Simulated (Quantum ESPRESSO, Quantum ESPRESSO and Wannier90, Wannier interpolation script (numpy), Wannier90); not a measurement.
# 2H MoI2 monolayer: anomalous Hall and Nernst conductivities from Wannier functions

How large a transverse current does the Berry curvature of 2H MoI2 monolayer drive, and how does it follow the filling?

Program: Quantum ESPRESSO and Wannier90. Level of theory: PBE with U = 1 eV on Mo, plane waves, spinors with spin–orbit coupling; Wannier interpolation. Results are calculated unless marked as measured.

This is a report of a sequence of runs, with most program output left out.

**1. Starting point**

The cell holds 3 atoms: 1 Mo and 2 I. Cell: a = 3.733 Å, b = 3.733 Å, c = 16.790 Å, α = 90.0°, β = 90.0°, γ = 120.0°. own sheet built from covalent radii, 13 A of vacuum; start for a relaxation. Vacuum lies along c.

 

**2. Coarse relaxation**

The built sheet is only a guess, so atoms and in-plane cell are relaxed first, cheaply: no spin–orbit coupling and a coarse mesh. The height of the cell is held.

Contents of relax.in:

```
&control
  calculation = 'vc-relax', prefix = 'w', outdir = './tmp', pseudo_dir = './pseudo', forc_conv_thr = 2e-03, etot_conv_thr = 1e-5, nstep = 45
/
&system
  ibrav = 0, nat = 3, ntyp = 2
  ecutwfc = 72
  occupations = 'smearing', smearing = 'fd', degauss = 0.003675
  nspin = 2
  starting_magnetization(1) = 0.214
/
&electrons
  conv_thr = 1e-09, mixing_beta = 0.4, electron_maxstep = 100
/
&ions
/
&cell
  cell_dofree = '2Dxy', press_conv_thr = 2.0
/
CELL_PARAMETERS angstrom
 3.7328200000 0.0000000000 0.0000000000
 -1.8664100000 3.2327170000 0.0000000000
 0.0000000000 0.0000000000 16.7900000000
ATOMIC_SPECIES
 Mo 1.0 Mo.upf
 I 1.0 I.upf
ATOMIC_POSITIONS crystal
 Mo 0.0000000000 0.0000000000 0.5000000000
 I 0.3333333300 0.6666666700 0.6130103000
 I 0.3333333300 0.6666666700 0.3869897000
K_POINTS automatic
 5 5 1 0 0 0
HUBBARD ortho-atomic
 U Mo-4d 1.0
```

The run is started by

```console
$ OMP_NUM_THREADS=1 mpirun -n 4 pw.x -nk 4 -in relax.in > relax.out
```

Run time: 4.2 min. Hardware: 4 MPI ranks of Arm Neoverse V1, shared host.

Over 11 geometries the lattice constant goes from 3.733 to 3.848 Å and the thickness between the outer atoms from 3.79 to 3.59 Å; the total force ends at 0.0016 eV/Å.

**3. Relaxation**

A finer mesh and a tighter force limit finish the relaxation; a new start also renews the basis for the changed cell.

Contents of relax.in:

```
&control
  calculation = 'vc-relax', prefix = 'w', outdir = './tmp', pseudo_dir = './pseudo', forc_conv_thr = 4e-04, etot_conv_thr = 1e-5, nstep = 45
/
&system
  ibrav = 0, nat = 3, ntyp = 2
  ecutwfc = 72
  occupations = 'smearing', smearing = 'fd', degauss = 0.003675
  nspin = 2
  starting_magnetization(1) = 0.214
/
&electrons
  conv_thr = 1e-09, mixing_beta = 0.4, electron_maxstep = 100
/
&ions
/
&cell
  cell_dofree = '2Dxy', press_conv_thr = 0.5
/
CELL_PARAMETERS angstrom
 3.8477883194 0.0000000000 0.0000000000
 -1.9238941597 3.3322824330 0.0000000000
 0.0000000000 0.0000000000 16.7900000000
ATOMIC_SPECIES
 Mo 1.0 Mo.upf
 I 1.0 I.upf
ATOMIC_POSITIONS crystal
 Mo -0.0000000000 -0.0000000000 0.5000000000
 I 0.3333333333 0.6666666667 0.6068864440
 I 0.3333333333 0.6666666667 0.3931135560
K_POINTS automatic
 7 7 1 0 0 0
HUBBARD ortho-atomic
 U Mo-4d 1.0
```

Wall time 68 s (4 MPI ranks).

Over 1 geometries the lattice constant goes from 3.848 to 3.848 Å and the thickness between the outer atoms from 3.59 to 3.59 Å; the total force ends at 0.01 eV/Å.

**4. The state with spin–orbit coupling**

Anomalous and spin Hall currents need spin–orbit coupling here, so the states are spinors from the start. The run fixes the density and the energy scale for the windows of the Wannier step. With the coupling on, the direction of the moments lowers the symmetry and decides which components may be finite.

Starting order: parallel moments, majority spin along (0.00, 0.00, 1.00).

Contents of scf.in:

```
&control
  calculation = 'scf', prefix = 'w', outdir = './tmp', pseudo_dir = './pseudo'
/
&system
  ibrav = 0, nat = 3, ntyp = 2
  ecutwfc = 68
  occupations = 'smearing', smearing = 'mv', degauss = 0.009996
  nbnd = 39
  noncolin = .true., lspinorb = .true.
  starting_magnetization(1) = 0.214, angle1(1) = 0.0000, angle2(1) = 0.0000
/
&electrons
  conv_thr = 1e-09, mixing_beta = 0.4, mixing_mode = 'plain', electron_maxstep = 100
/
CELL_PARAMETERS angstrom
 3.84778832 0.00000000 0.00000000
 -1.92389416 3.33228243 0.00000000
 0.00000000 0.00000000 16.79000000
ATOMIC_SPECIES
 Mo 1.0 Mo.upf
 I 1.0 I.upf
ATOMIC_POSITIONS crystal
 Mo 0.00000000 0.00000000 0.50000000
 I 0.33333333 0.66666667 0.60688644
 I 0.33333333 0.66666667 0.39311356
K_POINTS automatic
 4 4 1 0 0 0
HUBBARD ortho-atomic
 U Mo-4d 1.0
```

The run is started by

```console
$ OMP_NUM_THREADS=1 mpirun -n 4 pw.x -nk 4 -in scf.in > scf.out
```

Wall time 87 s (4 MPI ranks).

Numbers from this step:

```yaml
fermi_energy: 1.644 eV
magnetization: 0, 0, 2 μB
absolute_magnetization: 2.07 μB
```

Spin moment in the sphere by atom:

| atom | x (μB) | y (μB) | z (μB) | size |
| --- | --- | --- | --- | --- |
| Mo1 | 0.00 | 0.00 | 1.65 | 1.65 |
| I2 | 0.00 | 0.00 | 0.01 | 0.01 |
| I3 | 0.00 | 0.00 | 0.01 | 0.01 |

The run ends ferromagnetic, in the typed pattern.

**5. Reference path**

A path that lies mostly off the mesh serves as the test of the interpolation.

Contents of bands.in:

```
&control
  calculation = 'bands', prefix = 'w', outdir = './tmp', pseudo_dir = './pseudo', verbosity = 'low'
/
&system
  ibrav = 0, nat = 3, ntyp = 2
  ecutwfc = 68
  occupations = 'smearing', smearing = 'mv', degauss = 0.009996
  nbnd = 39
  noncolin = .true., lspinorb = .true.
  starting_magnetization(1) = 0.214, angle1(1) = 0.0000, angle2(1) = 0.0000
/
&electrons
  conv_thr = 1e-09, mixing_beta = 0.4, mixing_mode = 'plain', electron_maxstep = 100, diago_full_acc = .true.
/
CELL_PARAMETERS angstrom
 3.84778832 0.00000000 0.00000000
 -1.92389416 3.33228243 0.00000000
 0.00000000 0.00000000 16.79000000
ATOMIC_SPECIES
 Mo 1.0 Mo.upf
 I 1.0 I.upf
ATOMIC_POSITIONS crystal
 Mo 0.00000000 0.00000000 0.50000000
 I 0.33333333 0.66666667 0.60688644
 I 0.33333333 0.66666667 0.39311356
K_POINTS crystal_b
4
 0.00000000 0.00000000 0.00000000 10
 0.50000000 0.00000000 0.00000000 10
 0.33333333 0.33333333 0.00000000 10
 0.00000000 0.00000000 0.00000000 10
HUBBARD ortho-atomic
 U Mo-4d 1.0
```

The run is started by

```console
$ OMP_NUM_THREADS=1 mpirun -n 4 pw.x -nk 4 -in bands.in > bands.out
```

Run time: 3.4 min. Hardware: 4 MPI ranks; 13 min of CPU time.

**6. Non-self-consistent run**

This interface needs every point of a uniform mesh, without symmetry, and many empty states for the outer window.

Contents of nscf.in:

```
&control
  calculation = 'nscf', prefix = 'w', outdir = './tmp', pseudo_dir = './pseudo', verbosity = 'low'
/
&system
  ibrav = 0, nat = 3, ntyp = 2
  ecutwfc = 68
  occupations = 'smearing', smearing = 'mv', degauss = 0.009996
  nbnd = 102
  noncolin = .true., lspinorb = .true.
  starting_magnetization(1) = 0.214, angle1(1) = 0.0000, angle2(1) = 0.0000
  nosym = .true., noinv = .true.
/
&electrons
  conv_thr = 1e-09, mixing_beta = 0.4, mixing_mode = 'plain', electron_maxstep = 100, diago_full_acc = .true.
/
CELL_PARAMETERS angstrom
 3.84778832 0.00000000 0.00000000
 -1.92389416 3.33228243 0.00000000
 0.00000000 0.00000000 16.79000000
ATOMIC_SPECIES
 Mo 1.0 Mo.upf
 I 1.0 I.upf
ATOMIC_POSITIONS crystal
 Mo 0.00000000 0.00000000 0.50000000
 I 0.33333333 0.66666667 0.60688644
 I 0.33333333 0.66666667 0.39311356
K_POINTS crystal
16
 0.0000000000 0.0000000000 0.0000000000 0.06250000
 0.0000000000 0.2500000000 0.0000000000 0.06250000
 0.0000000000 0.5000000000 0.0000000000 0.06250000
 ... (the rest of the uniform mesh)
HUBBARD ortho-atomic
 U Mo-4d 1.0
```

The run is started by

```console
$ OMP_NUM_THREADS=1 mpirun -n 4 pw.x -nk 4 -in nscf.in > nscf.out
```

Elapsed: 5.5 min, on 4 MPI ranks; 22 min of CPU time.

**7. Overlaps, projections and spin matrices**

Overlaps between neighbouring points give spreads and the position operator; the spin matrices serve the spin current.

Contents of pw2wan.in:

```
&inputpp
  outdir = './tmp', prefix = 'w', seedname = 'w'
  write_mmn = .true., write_amn = .true., write_spn = .true., spn_formatted = .true.
/
```

The run is started by

```console
$ OMP_NUM_THREADS=1 mpirun -n 4 pw2wannier90.x -in pw2wan.in > pw2wannier90.out
```

Wall time 41 s (4 MPI ranks).

**8. Wannier90**

The subspace is chosen for smoothness across the zone with the frozen states kept; with no localisation steps the functions are the projections of the trial orbitals on that subspace.

Contents of w.win:

```
num_wann = 28
num_bands = 94
exclude_bands = 1-8
dis_win_max = 17.87
dis_froz_max = 3.9
dis_num_iter = 100
dis_conv_tol = 1e-7
dis_mix_ratio = 0.8
num_iter = 0
conv_tol = 1e-6
conv_window = 4
num_print_cycles = 50
guiding_centres = true
spinors = true
spn_formatted = true
write_u_matrices = true
begin projections
f=0.000000,0.000000,0.500000:s;d
f=0.333333,0.666667,0.606886:s;p
f=0.333333,0.666667,0.393114:s;p
end projections
begin unit_cell_cart
ang
 3.84778832 0.00000000 0.00000000
 -1.92389416 3.33228243 0.00000000
 0.00000000 0.00000000 16.79000000
end unit_cell_cart
begin atoms_frac
Mo 0.00000000 0.00000000 0.50000000
I 0.33333333 0.66666667 0.60688644
I 0.33333333 0.66666667 0.39311356
end atoms_frac
mp_grid = 4 4 1
begin kpoints
 0.0000000000 0.0000000000 0.0000000000
 0.0000000000 0.2500000000 0.0000000000
 0.0000000000 0.5000000000 0.0000000000
 ... (the rest of the uniform mesh)
end kpoints
```

The run is started by

```console
$ OMP_NUM_THREADS=1 mpirun -n 4 wannier90.x w > wannier90.out
```

Numbers from this step:

- gauge-invariant spread: 40.59 Å²
- diagonal spread: 0.07913 Å²
- off-diagonal spread: 12.49 Å²
- total spread: 53.16 Å²

**9. Check of the interpolation**

Before any sum the model is held against the path.

Contents of w.win:

```
(the same file with)
geninterp = true
```

The run is started by

```console
$ OMP_NUM_THREADS=1 postw90.x w > geninterp.out
```

Wannier model against the run's bands. The electronic bands at the labelled points (eV, zero at the Fermi level; # counts the bands kept):

| point | #13 | #14 | #15 | #16 | #17 | #18 | #19 | #20 |
| --- | --- | --- | --- | --- | --- | --- | --- | --- |
| Γ | -1.88 | -0.65 | -0.28 | -0.09 | 0.09 | 0.32 | 0.64 | 0.94 |
| halfway | -2.31 | -0.81 | -0.62 | -0.52 | 0.20 | 0.73 | 0.94 | 0.95 |
| M | -2.29 | -0.98 | -0.81 | -0.58 | 0.94 | 1.07 | 1.30 | 1.51 |
| halfway | -2.04 | -0.91 | -0.52 | -0.40 | 0.77 | 0.94 | 1.18 | 1.50 |
| K | -1.72 | -1.23 | -0.09 | 0.10 | 0.36 | 0.67 | 1.29 | 1.33 |
| halfway | -2.34 | -0.79 | -0.66 | -0.54 | 0.19 | 0.85 | 0.88 | 0.89 |
| Γ | -1.88 | -0.65 | -0.28 | -0.09 | 0.09 | 0.32 | 0.64 | 0.94 |

The same for DFT:

| point | #13 | #14 | #15 | #16 | #17 | #18 | #19 | #20 |
| --- | --- | --- | --- | --- | --- | --- | --- | --- |
| Γ | -1.88 | -0.65 | -0.28 | -0.09 | 0.09 | 0.32 | 0.64 | 0.94 |
| M | -2.29 | -0.98 | -0.81 | -0.58 | 0.94 | 1.07 | 1.30 | 1.51 |
| K | -1.76 | -1.24 | -0.04 | 0.01 | 0.34 | 0.62 | 1.26 | 1.30 |
| Γ | -1.88 | -0.65 | -0.28 | -0.09 | 0.09 | 0.32 | 0.64 | 0.94 |

Read from the output:

| Quantity | Value |
| --- | --- |
| miss along the path near the Fermi energy, r.m.s. | 0.0275 eV |
| miss along the path near the Fermi energy, largest | 0.0894 eV |

**10. Berry-phase sums**

Now the model is summed over the zone. Several meshes show the convergence; the finer ones use the symmetry of the state to skip equivalent points.

A script takes Wannier90's subspace and gauge as they are, with no iterations of its own, and reads the exact spin matrices. Pairs of states closer than 0.02 eV are damped in the spin and orbital sums (the key broadening serves the optics alone). Meshes are rounded to multiples of the Wannier mesh, and the results are averaged over the point group, which imposes its zeros and equalities. The cell holds 16.8 Å along the normal, vacuum included. Logs give S/cm of that cell; tables and results give the sheet's conductance, and components with a current or field along the normal have no meaning. The axis is that of the majority spin, which the programs print as a positive magnetization.

Contents of berry.in:

```
seed = w
model = wannier90
reduce_mesh = true
fermi_energy = 1.65865
temperature = 300
threads = 4
moments = 0.000 -0.000 1.648  -0.000 0.000 0.010  0.000 -0.000 0.010
meshes = 48 48 1  104 104 1  156 156 1
outer_window = -13.52 17.87
frozen_window = -13.52 3.9
broadening = 0.2
plane = -0.5 -0.5 -0.0  1 0 0  0 1 0
plane_points = 61
filled_bands = 20
```

The run is started by

```console
$ python berry.py berry.in
```

Run time: 7 s. Hardware: 4 threads; peak memory 0.14 GiB; 17 s of CPU time.

The coarse mesh showed a gap, so the Fermi energy was left as typed; on the dense mesh the bands cross it and the electron count is off, so these sums are not taken as properties.

Numbers from this step:

```yaml
least_singular_value_of_the_projections: 0.2514
miss_along_the_path_near_the_fermi_energy_r_m_s: 0.0275 eV
miss_along_the_path_near_the_fermi_energy_largest: 0.0894 eV
```

**11. What came out**

```
Hall conductivities : none obtained
```

**Reading.** No Hall value is taken from this chain: the electron count at the typed Fermi energy is off, as told above.

[Logs and program files are shortened in this print: banners, set-up blocks, solver, clock and traceback lines can be left out without a mark of their own.]

[Logs are printed without paths, hosts, clocks, repeated set-up lines and the standing remarks that a program may print on its own settings, such as how far it seeks lower states.]

[Hosts, paths, dates, database ids (printed as entryN), source tags and the programs' standing remarks are cut or masked in the printed files.]

[Where a cell is said to come from a database of computed structures, the database is the Materials Project.]

[Lattice constants of own cells that a recipe calls measured were typed without a cited source.]

[This study's Quantum ESPRESSO runs used version 7.5.]
